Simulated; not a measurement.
# ZrS2 on MoTe2: bands of a van der Waals stack

Aim: the bands of ZrS2 on MoTe2, sorted by sheet, and how their edges line up.

Program: an electronic-structure code. Level of theory: DFT, PBE, plane-wave PAW, default files, scalar-relativistic, in the first sound run; inputs show where later runs differ. Results are calculated unless marked as measured.

## (1) The structure

The cell holds 6 atoms: 2 S, 1 Zr, 2 Te and 1 Mo. Its edges and angles: a = 3.595 Å, b = 3.595 Å, c = 23.646 Å, α = 90.0°, β = 90.0°, γ = 120.0°. It derives from ZrS2 and Te2Mo. How the cell was made: stack; lower: MoTe2; upper: ZrS2; cells lower: 1; cells upper: 1; strain percent: 0.96. Regions: upper, 3 atoms (2 S and 1 Zr); lower, 3 atoms (2 Te and 1 Mo). Vacuum lies along c.

As a file:

```cif
data_structure
_symmetry_space_group_name_H-M 'P 1'
_symmetry_Int_Tables_number 1
_cell_length_a 3.5951
_cell_length_b 3.5951
_cell_length_c 23.6456
_cell_angle_alpha 90.000
_cell_angle_beta 90.000
_cell_angle_gamma 120.000
_cell_volume 264.67
loop_
_atom_site_label
_atom_site_type_symbol
_atom_site_fract_x
_atom_site_fract_y
_atom_site_fract_z
_atom_site_occupancy
S1 S 0.66667 0.33333 0.70396 1
Zr2 Zr 0.00000 0.00000 0.64231 1
S3 S 0.33333 0.66667 0.58066 1
Te4 Te 0.33333 0.66667 0.44744 1
Mo5 Mo 0.00000 0.00000 0.37174 1
Te6 Te 0.33333 0.66667 0.29604 1
```

## (2) Relaxation

Levels and vacuum steps follow bond lengths, so the atoms are relaxed first. A dipole correction cancels the field between unlike faces. A dispersion term is on, which sets the spacing of the sheets.

Input file input.yaml:

```yaml
crystal:
  lattice:
    - [3.5951159275, 0.0, 0.0]
    - [-1.7975579638, 3.1134617228, 0.0]
    - [0.0, 0.0, 23.6456139903]
  atoms:
    - { symbol: S, position: [0.666666667, 0.333333334, 0.703962012] }
    - { symbol: Zr, position: [0.0, 0.0, 0.64230914] }
    - { symbol: S, position: [0.333333333, 0.666666666, 0.580656269] }
    - { symbol: Te, position: [0.333333333, 0.666666667, 0.447439175] }
    - { symbol: Mo, position: [0.0, 0.0, 0.371738581] }
    - { symbol: Te, position: [0.333333333, 0.666666667, 0.296037988] }
kpoints:
  mp_grid: { grid: [12, 12, 1] }
scf:
  occupations: { method: fermi_dirac, width: 0.02 }
  n_extra_bands: 8
hamiltonian:
  xc: pbe
  pseudopotentials: { kind: paw }
  dispersion: d3bj
output:
  forces: true
  write_potential: true
  volumetric_format: []
efield:
  axis: 3
  dipole_correction: true
relax:
  f_tol: 0.03
  max_steps: 45
```

Started as:

```console
$ dft run input.yaml --threads 4 --pin off --max-ram 12288MiB --backend cpu --events-out ev --progress --plain --runs-dir out
```

Numbers of over 12 decimals in the logs are rounded to 6 here.

The program printed:

```text
scf.n_extra_bands = 8 over 35 filled bands (N_el = 70.0): the run solves 43 bands
Engine: dft, aarch64-unknown-linux-gnu
Pseudopotentials: kind: paw
Pseudopotential: S, paw, valence charge 6, recommended cutoff 420 eV (normal), S.paw
Pseudopotential: Zr, paw, valence charge 12, recommended cutoff 420 eV (normal), Zr.paw
Pseudopotential: Te, paw, valence charge 16, recommended cutoff 420 eV (normal), Te.paw
Pseudopotential: Mo, paw, valence charge 14, recommended cutoff 420 eV (normal), Mo.paw
Functional definition: PBE
  parameter kappa = 0.804
  parameter beta = 0.066725
  exchange = pbe_x(kappa = kappa, mu = beta*pi^2/3)
  correlation = pbe_c(beta = beta)
Crystal: 6 atoms, lattice volume = 264.671 Å³
Basis set: ecut = 420 eV, 5095 PW (Γ), exchange–correlation on 50×50×320 points (8 copies of the dense FFT grid, shifted against one another)
Bands: 43, of which v1, the nominal top of the filled ones, is band 35 counted from 1 (34 counted from 0)
Symmetry: 6 space group operations
Space group: P3m1 (ITA 156), of the structure as read, at distance tolerance 6.4e-5 Å
k-points: 19 of 144 (time reversal used)
Non-local potential: S, projectors of the file, l = 0: 2, l = 1: 2, l = 2: 2
Non-local potential: Zr, projectors of the file, l = 0: 3, l = 1: 2, l = 2: 2, l = 3: 2
Non-local potential: Te, projectors of the file, l = 0: 2, l = 1: 2, l = 2: 2, l = 3: 2
Non-local potential: Mo, projectors of the file, l = 0: 3, l = 1: 2, l = 2: 2, l = 3: 1
PAW form: soft (Blöchl's): semilocal exchange-correlation on the pseudo side does not see the compensation charge
PAW one-centre angular grid: S, 110 points (default); XC on 64 Gauss nodes
PAW one-centre angular grid: Zr, 590 points (default); XC on 64 Gauss nodes
PAW one-centre angular grid: Te, 590 points (default); XC on 64 Gauss nodes
PAW one-centre angular grid: Mo, 590 points (default); XC on 64 Gauss nodes
Initial density: superposition of atomic densities (neutral atoms: chi_scale 0, normalization atom), corrected by the library's trained network
Initial wavefunctions: pseudopotential atomic-orbital guess
Functional: x = pbe(κ = 0.804, μ = 0.219515), c = pbe(β = 0.066725)
SCF iter   1: F=—  HF=-24911.410456 eV  |F-HF|=—  |Δ(HF+E_count)|=         —  Δρ=3.01e-3  dr2=2.07e-1  ethr=1.77e-3  p=-0.090 e·Å  D=-6.15e-2 V/Å  ΔV_dip=1.45 eV  dr2_dipole=1.05e-1  V_vac-E_F(+/−)=5.70/4.25 eV  ⟨swp⟩=10.6  Hψ=3845  notcnv=0
efield: sawtooth ramp at fractional position 0.9500 (placed from the atoms, in the widest stretch of the axis that holds none; the zero of the levels goes with the place), width 0.1000; the density the first Hamiltonian is built on has a dipole p = -0.090 e·Å; the dipole correction subtracts the counter field D = -6.15e-2 V/Å, which shifts the + side's vacuum level by +1.45 eV against the − side's; the planar-averaged density in the ramp window peaks in size at 6.6e-5 e/Å³
preconditioner: auto → Resta (q_TF=auto, 2.186 Å⁻¹)  ε∞=4.4  [insulator: Δε(μ)=0.802 eV  Ē_g=7.250 eV  σ=0.020 eV  W_gap=1.00  n_scr=58 (ndim 8)  ℏωp=13.3 eV  f_vac=0.455  D(μ)=0.00/eV (n_scr^D=0)  ε∞_Penn≈4.4  vacuum switching on, ρ_ref=3.8e-3 e/Å³]
SCF iter   2: F=—  HF=-24911.399314 eV  |F-HF|=—  |Δ(HF+E_count)|=   1.11e-2  Δρ=2.80e-3  dr2=1.21e-1  ethr=2.96e-4  p=-0.028 e·Å  D=-1.89e-2 V/Å  ΔV_dip=0.45 eV  dr2_dipole=5.31e-2  V_vac-E_F(+/−)=5.38/4.93 eV  ⟨swp⟩=3.1  Hψ=1331  notcnv=0  defer=30
SCF iter   3: F=—  HF=-24911.387727 eV  |F-HF|=—  |Δ(HF+E_count)|=   1.16e-2  Δρ=1.30e-3  dr2=1.01e-2  ethr=1.73e-4  p=-0.055 e·Å  D=-3.77e-2 V/Å  ΔV_dip=0.89 eV  dr2_dipole=2.14e-3  V_vac-E_F(+/−)=5.57/4.68 eV  ⟨swp⟩=2.7  Hψ=1024  notcnv=0  defer=31
SCF iter   4: F=—  HF=-24911.388197 eV  |F-HF|=—  |Δ(HF+E_count)|=   4.70e-4  Δρ=8.43e-4  dr2=8.15e-3  ethr=1.45e-5  p=-0.048 e·Å  D=-3.30e-2 V/Å  ΔV_dip=0.78 eV  dr2_dipole=1.75e-4  V_vac-E_F(+/−)=5.49/4.71 eV  ⟨swp⟩=2.5  Hψ=1287  notcnv=0  defer=27
SCF iter   5: F=—  HF=-24911.387597 eV  |F-HF|=—  |Δ(HF+E_count)|=   6.00e-4  Δρ=2.31e-4  dr2=3.60e-4  ethr=1.16e-5  p=-0.048 e·Å  D=-3.28e-2 V/Å  ΔV_dip=0.78 eV  dr2_dipole=1.32e-4  V_vac-E_F(+/−)=5.52/4.74 eV  ⟨swp⟩=2.0  Hψ=982  notcnv=0  defer=27
SCF iter   6: F=—  HF=-24911.387658 eV  |F-HF|=—  |Δ(HF+E_count)|=   6.12e-5  Δρ=2.29e-4  dr2=6.24e-4  ethr=5.15e-7  p=-0.052 e·Å  D=-3.52e-2 V/Å  ΔV_dip=0.83 eV  dr2_dipole=1.57e-4  V_vac-E_F(+/−)=5.55/4.72 eV  ⟨swp⟩=2.7  Hψ=1351  notcnv=0  defer=27
SCF iter   7: F=—  HF=-24911.387591 eV  |F-HF|=—  |Δ(HF+E_count)|=   6.78e-5  Δρ=4.24e-5  dr2=5.55e-5  ethr=5.15e-7  p=-0.051 e·Å  D=-3.46e-2 V/Å  ΔV_dip=0.82 eV  dr2_dipole=2.34e-5  V_vac-E_F(+/−)=5.55/4.73 eV  ⟨swp⟩=2.0  Hψ=960  notcnv=0  defer=27
SCF iter   8: F=-24911.387586 eV  HF=-24911.387585 eV  |F-HF|=6.86e-7  |Δ(HF+E_count)|=   5.16e-6  Δρ=2.01e-5  dr2=1.40e-6  ethr=3.21e-8  p=-0.050 e·Å  D=-3.43e-2 V/Å  ΔV_dip=0.81 eV  dr2_dipole=1.47e-8  V_vac-E_F(+/−)=5.54/4.73 eV  ⟨swp⟩=12.3  Hψ=7044  notcnv=0
SCF 1 converged in 8 iterations: F = -24911.387586 eV  dr2 = 1.40e-6
  Residual-converged pass: ⟨swp⟩=1.1  Hψ=894  notcnv=0  max |occ|·‖R‖ = 7.0e-9 eV (tolerance 1.0e-8 eV)  dr2=1.40e-6  dr2_onsite=2.28e-8  max |Δocc| = 1.9e-14
  greatest PAW one-centre occupation: 0.998 electrons in one spin orbital (limit 2), on the Mo atom at site 4 (counted from 0), in its partial waves of l = 0
relax step   1: F+E_penalty+E_count = -24911.38758605 eV  Δ(F+E_penalty+E_count) = +0.000e0 eV  max|allowed force component| = 4.926e-1 eV/Å  Δτ_max = 0.0000 Å  (8 SCF iters, dr2 threshold 2.25e-5 eV, accepted)
Initial density: handed on by an earlier stage of this run
Initial wavefunctions: those handed on with the density
iter 1 solved again at ethr=2.67e-4 eV; its pass at ethr=3.10e-3 eV (dr2=1.87e-1 eV) is discarded
SCF iter   1: F=—  HF=-24911.457822 eV  |F-HF|=—  |Δ(HF+E_count)|=         —  Δρ=8.46e-3  dr2=1.91e-1  ethr=2.67e-4  p=-0.050 e·Å  D=-3.43e-2 V/Å  ΔV_dip=0.81 eV  dr2_dipole=6.36e-5  V_vac-E_F(+/−)=5.62/4.80 eV  ⟨swp⟩=1.9  Hψ=3323  notcnv=0  defer=30
efield: sawtooth ramp at fractional position 0.9500 (handed on by an earlier solve), width 0.1000; the density the first Hamiltonian is built on has a dipole p = -0.050 e·Å; the dipole correction subtracts the counter field D = -3.43e-2 V/Å, which shifts the + side's vacuum level by +0.81 eV against the − side's; the planar-averaged density in the ramp window peaks in size at 6.3e-6 e/Å³
[...]
SCF iter   4: F=—  HF=-24911.464341 eV  |F-HF|=—  |Δ(HF+E_count)|=   2.90e-3  Δρ=1.41e-3  dr2=2.22e-2  ethr=1.01e-4  p=-0.041 e·Å  D=-2.83e-2 V/Å  ΔV_dip=0.67 eV  dr2_dipole=5.84e-3  V_vac-E_F(+/−)=5.54/4.87 eV  ⟨swp⟩=2.9  Hψ=1177  notcnv=0  defer=33
SCF iter   5: F=—  HF=-24911.462320 eV  |F-HF|=—  |Δ(HF+E_count)|=   2.02e-3  Δρ=4.91e-4  dr2=1.15e-3  ethr=3.18e-5  p=-0.033 e·Å  D=-2.29e-2 V/Å  ΔV_dip=0.54 eV  dr2_dipole=7.64e-5  V_vac-E_F(+/−)=5.48/4.94 eV  ⟨swp⟩=2.5  Hψ=1097  notcnv=0  defer=33
SCF iter   6: F=—  HF=-24911.462306 eV  |F-HF|=—  |Δ(HF+E_count)|=   1.49e-5  Δρ=1.94e-4  dr2=1.65e-4  ethr=1.64e-6  p=-0.032 e·Å  D=-2.18e-2 V/Å  ΔV_dip=0.52 eV  dr2_dipole=2.42e-5  V_vac-E_F(+/−)=5.45/4.93 eV  ⟨swp⟩=2.0  Hψ=1102  notcnv=0  defer=33
SCF iter   7: F=—  HF=-24911.462340 eV  |F-HF|=—  |Δ(HF+E_count)|=   3.41e-5  Δρ=1.13e-4  dr2=1.12e-4  ethr=2.35e-7  p=-0.033 e·Å  D=-2.24e-2 V/Å  ΔV_dip=0.53 eV  dr2_dipole=8.32e-6  V_vac-E_F(+/−)=5.44/4.91 eV  ⟨swp⟩=2.0  Hψ=1045  notcnv=0  defer=33
SCF iter   8: F=-24911.462317 eV  HF=-24911.462337 eV  |F-HF|=2.07e-5  |Δ(HF+E_count)|=   2.10e-6  Δρ=4.51e-5  dr2=2.04e-5  ethr=5.25e-8  p=-0.032 e·Å  D=-2.20e-2 V/Å  ΔV_dip=0.52 eV  dr2_dipole=1.21e-5  V_vac-E_F(+/−)=5.44/4.92 eV  ⟨swp⟩=10.9  Hψ=6818  notcnv=0
SCF 3 converged in 8 iterations: F = -24911.462317 eV  dr2 = 2.04e-5
relax step   3: F+E_penalty+E_count = -24911.46231676 eV  Δ(F+E_penalty+E_count) = -3.525e-2 eV  max|allowed force component| = 9.483e-2 eV/Å  Δτ_max = 0.1981 Å  (8 SCF iters, dr2 threshold 3.68e-5 eV, accepted)
[...]
relax step   4: F+E_penalty+E_count = -24911.46617822 eV  Δ(F+E_penalty+E_count) = -3.861e-3 eV  max|allowed force component| = 4.779e-2 eV/Å  Δτ_max = 0.0746 Å  (10 SCF iters, accepted)
SCF iter   1: F=—  HF=-24911.466275 eV  |F-HF|=—  |Δ(HF+E_count)|=         —  Δρ=1.30e-4  dr2=1.32e-4  ethr=6.57e-7  p=-0.035 e·Å  D=-2.42e-2 V/Å  ΔV_dip=0.57 eV  dr2_dipole=3.26e-9  V_vac-E_F(+/−)=5.46/4.89 eV  ⟨swp⟩=2.1  Hψ=1554  notcnv=0  defer=33
efield: sawtooth ramp at fractional position 0.9500 (handed on by an earlier solve), width 0.1000; the density the first Hamiltonian is built on has a dipole p = -0.035 e·Å; the dipole correction subtracts the counter field D = -2.42e-2 V/Å, which shifts the + side's vacuum level by +0.57 eV against the − side's; the planar-averaged density in the ramp window peaks in size at 8.5e-6 e/Å³
preconditioner: auto → LDOS  [insulator: Δε(μ)=0.130 eV  Ē_g=7.205 eV  σ=0.020 eV  W_gap=0.92  n_scr=58 (ndim 8)  ℏωp=13.3 eV  f_vac=0.445  D(μ)=0.13/eV (n_scr^D=2)  ε∞_Penn≈4.4  β→1.0]
SCF iter   2: F=—  HF=-24911.466337 eV  |F-HF|=—  |Δ(HF+E_count)|=   6.23e-5  Δρ=2.29e-4  dr2=6.01e-4  ethr=1.88e-7  p=-0.035 e·Å  D=-2.37e-2 V/Å  ΔV_dip=0.56 eV  dr2_dipole=2.67e-8  V_vac-E_F(+/−)=5.44/4.88 eV  ⟨swp⟩=2.1  Hψ=1334  notcnv=0  defer=33  recentre
SCF iter   3: F=—  HF=-24911.466249 eV  |F-HF|=—  |Δ(HF+E_count)|=   8.88e-5  Δρ=2.86e-5  dr2=8.73e-6  ethr=1.88e-7  p=-0.035 e·Å  D=-2.40e-2 V/Å  ΔV_dip=0.57 eV  dr2_dipole=4.64e-9  V_vac-E_F(+/−)=5.46/4.89 eV  ⟨swp⟩=2.0  Hψ=1058  notcnv=0  defer=33
SCF iter   4: F=—  HF=-24911.466309 eV  |F-HF|=—  |Δ(HF+E_count)|=   6.03e-5  Δρ=1.27e-5  dr2=1.80e-6  ethr=1.25e-8  p=-0.035 e·Å  D=-2.41e-2 V/Å  ΔV_dip=0.57 eV  dr2_dipole=3.89e-7  V_vac-E_F(+/−)=5.46/4.89 eV  ⟨swp⟩=2.0  Hψ=1090  notcnv=0  defer=33
SCF iter   5: F=—  HF=-24911.466309 eV  |F-HF|=—  |Δ(HF+E_count)|=   1.70e-7  Δρ=4.02e-6  dr2=1.20e-7  ethr=2.57e-9  p=-0.035 e·Å  D=-2.40e-2 V/Å  ΔV_dip=0.57 eV  dr2_dipole=7.87e-10  V_vac-E_F(+/−)=5.46/4.89 eV  ⟨swp⟩=2.0  Hψ=1034  notcnv=0  defer=33
SCF iter   6: F=-24911.466309 eV  HF=-24911.466309 eV  |F-HF|=6.03e-8  |Δ(HF+E_count)|=   7.59e-9  Δρ=1.38e-6  dr2=4.24e-8  ethr=1.43e-10  p=-0.035 e·Å  D=-2.40e-2 V/Å  ΔV_dip=0.57 eV  dr2_dipole=2.80e-8  V_vac-E_F(+/−)=5.46/4.89 eV  ⟨swp⟩=10.2  Hψ=5320  notcnv=0
SCF 5 converged in 6 iterations: F = -24911.466309 eV  dr2 = 4.24e-8
relax step   5: F+E_penalty+E_count = -24911.46630859 eV  Δ(F+E_penalty+E_count) = -1.304e-4 eV  max|allowed force component| = 1.199e-2 eV/Å  Δτ_max = 0.0030 Å  (6 SCF iters, accepted)
NSCF: frozen V_eff on 19 k-points
the band table was solved once a step of the walk had ended and its energy, with any forces and stress, was formed, with the checks that follow a solve (4447 applications of the Hamiltonian). They found nothing against the state; the energy, forces and stress were not computed again (output.eigenvalues in the input reference)
WARN: The output density's exchange-correlation potential varies sharply where the density is thin. Do not read a vacuum level from v_tot or v_xc, or from such a field of the output density. On a cell that repeats whose density bears no net charge and no dipole along the vacuum's axis use v_es (v_loc + v_h of the components); under efield.dipole_correction with no amplitude use v_es + v_field, which holds any externa [...]
SCF converged after 6 iterations
Free energy (F): -24911.466309 eV
Harris-Foulkes:  -24911.466309 eV  (|F-HF|=6.03e-8)
Internal energy: -24911.466061 eV  (E = F + TS)
E sigma→0 (E₀):  -24911.466185 eV
Entropy (-TS):   -0.000248 eV (-0.041 meV/atom)
Fermi energy:    3.154062 eV
Dipole field:    D = -0.023832 V/Å  (p = -0.034858 e·Å, saw-weighted, corrected)
Work function:   Φ+ = 5.4537 eV   Φ− = 4.8902 eV
Levels:          The Fermi level and band energies are counted from a zero that moves with the ramp; work functions are not
--- Per-component energies (eV) ---
  E_band       = -1271.058758
  E_kinetic    = 1350.704215
  E_local      = -43064.926362  (includes V_loc(G=0)·N_el)
  E_nonlocal   = -341.665970
  E_hartree    = 21292.714607
  E_xc         = -789.227968
  E_vxc        = -804.649027  (∫ρ·V_xc dr)
  E_paw        = -16680.794361  (= ΣΔE_a)
  E_vpaw       = -994.402939  (= ΣTr[D̂ρ^β])
  E_aug_tail   = -0.000339  (compensation charges beyond the density's cutoff)
  E_efield     = 0.000415  (sawtooth field / dipole correction)
  E_vefield    = -1.513757  (∫n·V_field dr)
  E_ewald      = 13323.907306
  E_disp       = -2.177605  (pairwise vdW)
  E_smearing   = -0.000248  (= −TS)
  E_closure    = -0.000000  (closes the sum)
  Σ components = -24911.466309   (vs F -24911.466309, Δ=0.00e0)
--- Forces (eV/Å), atoms counted from 1 ---
  atom   1  S      0.00000000     0.00000000     0.01198262
  atom   2  Zr     0.00000000    -0.00000000    -0.00143691
  atom   3  S      0.00000000    -0.00000000    -0.00940150
  atom   4  Te    -0.00000000    -0.00000000    -0.00022832
  atom   5  Mo     0.00000000     0.00000000     0.00110467
  atom   6  Te    -0.00000000    -0.00000000    -0.00204767
  max |Σ_I F_I| component: 2.71e-5 eV/Å
--- Band table (eV; the first three rows and the last of 19) ---
  k-point 0: bands = [... 31 lower, 2.1603, 2.2527, 2.2527, 2.8853, 3.9427, 3.9427, 4.7627, 6.0530, ... 4 higher]
  k-point 1: bands = [... 31 lower, 2.0241, 2.0534, 2.3915, 2.8666, 4.0019, 4.2013, 4.8691, 5.6954, ... 4 higher]
  k-point 2: bands = [... 31 lower, 1.6728, 1.7430, 2.4575, 2.7472, 3.8969, 4.6998, 5.0021, 5.1727, ... 4 higher]
  k-point 18: bands = [... 31 lower, 0.4530, 0.5543, 1.5824, 3.0950, 4.0744, 4.8093, 5.0632, 5.3157, ... 4 higher]
--- Relaxed structure (5 steps of the walk, 5 accepted, 0 SCFs on fresh bases) ---
  F+E_penalty+E_count = -24911.46630859 eV   max|allowed force component| = 1.199e-2 eV/Å
  atoms:
    - { symbol: S, position: [0.666667, 0.333333, 0.714214] }
    - { symbol: Zr, position: [8.749603221193355e-18, -1.0016978342095408e-17, 0.651495] }
    - { symbol: S, position: [0.333333, 0.666667, 0.588879] }
    - { symbol: Te, position: [0.333333, 0.666667, 0.437891] }
    - { symbol: Mo, position: [3.5824681148391745e-18, -1.2600545895236582e-17, 0.362540] }
    - { symbol: Te, position: [0.333333, 0.666667, 0.287125] }
```

Run time: 26 s. Hardware: 4 threads of Arm Neoverse V1, shared host; peak memory 0.7 GiB; 1.7 min of CPU time.

Relaxation path:

```csv
step,energy less that of the first step (eV),largest force component (eV/Å)
1,0.0000,0.4926
2,-0.0395,0.7671
3,-0.0747,0.0948
4,-0.0786,0.0478
5,-0.0787,0.0120
```

Forces are held to the 6 operations that the run works with; a distortion that breaks them can't arise in this run.

The atoms that moved most (Å):

```csv
atom,dx,dy,dz,length
S1,0.000,0.000,0.242,0.242
Te4,0.000,0.000,-0.226,0.226
Mo5,0.000,0.000,-0.218,0.218
Zr2,0.000,0.000,0.217,0.217
Te6,0.000,0.000,-0.211,0.211
S3,0.000,0.000,0.194,0.194
```

The relaxed structure:

```xyz
6
Lattice="3.5951 0.0000 0.0000 -1.7976 3.1135 0.0000 0.0000 0.0000 23.6456" Properties=species:S:1:pos:R:3
S     1.7976    1.0378   16.8880
Zr    0.0000    0.0000   15.4050
S     0.0000    2.0756   13.9244
Te    0.0000    2.0756   10.3542
Mo    0.0000    0.0000    8.5725
Te    0.0000    2.0756    6.7892
```

Numbers from this step:

| Item | Value |
| --- | --- |
| free energy | -24911.4663 eV |
| energy at zero smearing | -24911.4662 eV |
| Fermi energy | 3.154 eV |
| symmetry operations | 6 |
| gap on the k-mesh | 0.1295 eV |
| ionisation potential, upper face | 5.515 eV |
| upper vacuum level less the lowest empty level (Kohn–Sham affinity) | 5.386 eV |
| ionisation potential, lower face | 4.947 eV |

The relaxation ends 13 meV an atom lower, with a largest force component of 0.012 eV/Å.

[end of part 1 of 4]

[Logs are printed without paths, hosts, clocks, repeated set-up lines and the standing remarks that a program may print on its own settings, such as how far it seeks lower states.]

[Hosts, paths, dates, database ids (printed as entryN), source tags and the programs' standing remarks are cut or masked in the printed files.]

[Maps of the electrostatic potential energy from the program leave out the sawtooth potential of an applied field or a dipole correction, so their vacuum need not be flat; work functions include it.]
